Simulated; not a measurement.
Entries from a set of simulations; values are calculated unless marked as measured.

## C(111) with CH3 on 25 % of the top atoms and H on the rest: bands and core levels

The cell holds 35 atoms: 10 H and 25 C. Cell: a = 5.044 Å, b = 5.044 Å, c = 21.574 Å, α = 90.0°, β = 90.0°, γ = 60.0°. It derives from C. How the cell was made: terminated face; group: CH3; share of top atoms: 0.25; rest: H; oxygen in back bonds: 0; lower face: H.; then relaxed. Regions: ad, 7 atoms (1 C and 6 H); L1, 4 atoms (4 C); L2, 4 atoms (4 C); L3, 4 atoms (4 C); mid, 4 atoms (4 C); rest, 12 atoms (8 C and 4 H). Vacuum lies along c.

```yaml
method: DFT, PBE, plane-wave PAW, default files, scalar-relativistic
program: unnamed code
settings_of_one_run: cutoff 420 eV, 6×6×1 k-mesh, Fermi-Dirac occupations, smearing width 0.02 eV, photon energies (21.2, 150, 1486.7, 2984.3, 8047.8) eV, gaussian fwhm 0.15 eV, lorentzian fwhm at zero 0.05 eV, lorentzian slope 0.03 eV per eV, sample temperature 20 K, light unpolarised, analyser angle 54.7 deg from the beam (unpolarised) or the polarisation (linear), emission gaussian fwhm 0.2 eV, emission angle 30 deg from the normal, DOS method Gaussian, spectral half width 0.15 eV, supercell matrix ([2, 0, 0], [0, 2, 0], [0, 0, 1]), paw, dipole on, PAW set soft 2
cost: 3 runs, 8.3 min in all on 4 threads of Arm Neoverse V1, shared host (the runs of this entry)
notes: The program’s warnings: xc potential rough in thin density. Only the strongest levels a point were stored, too few to count surface states. The affinity uses the Kohn–Sham gap, which is too small, so the true affinity is lower and the true ionisation potential usually higher.
ionisation_potential: 3.54 eV (upper face; lower face 3.71 eV)
electron_affinity_kohn_sham: 0.87 eV (slab's lowest empty level against the upper vacuum)
c_core_shifts_among_the_listed_atoms_from_the_last_listed_one: -0.43 to +0.07 eV
```

The valence top of C(111) with CH3 on 25 % of the top atoms and H on the rest lies 3.54 eV (upper face; lower face 3.71 eV) below the vacuum and the lowest empty level 0.87 eV below the vacuum of the upper face. That empty level sits on the upper face (88 % of its weight), so it is a surface level and no edge of the bulk's conduction band.

[Logs are printed without paths, hosts, clocks, repeated set-up lines and the standing remarks that a program may print on its own settings, such as how far it seeks lower states.]

[Hosts, paths, dates, database ids (printed as entryN), source tags and the programs' standing remarks are cut or masked in the printed files.]

[Maps of the electrostatic potential energy from the program leave out the sawtooth potential of an applied field or a dipole correction, so their vacuum need not be flat; work functions include it.]
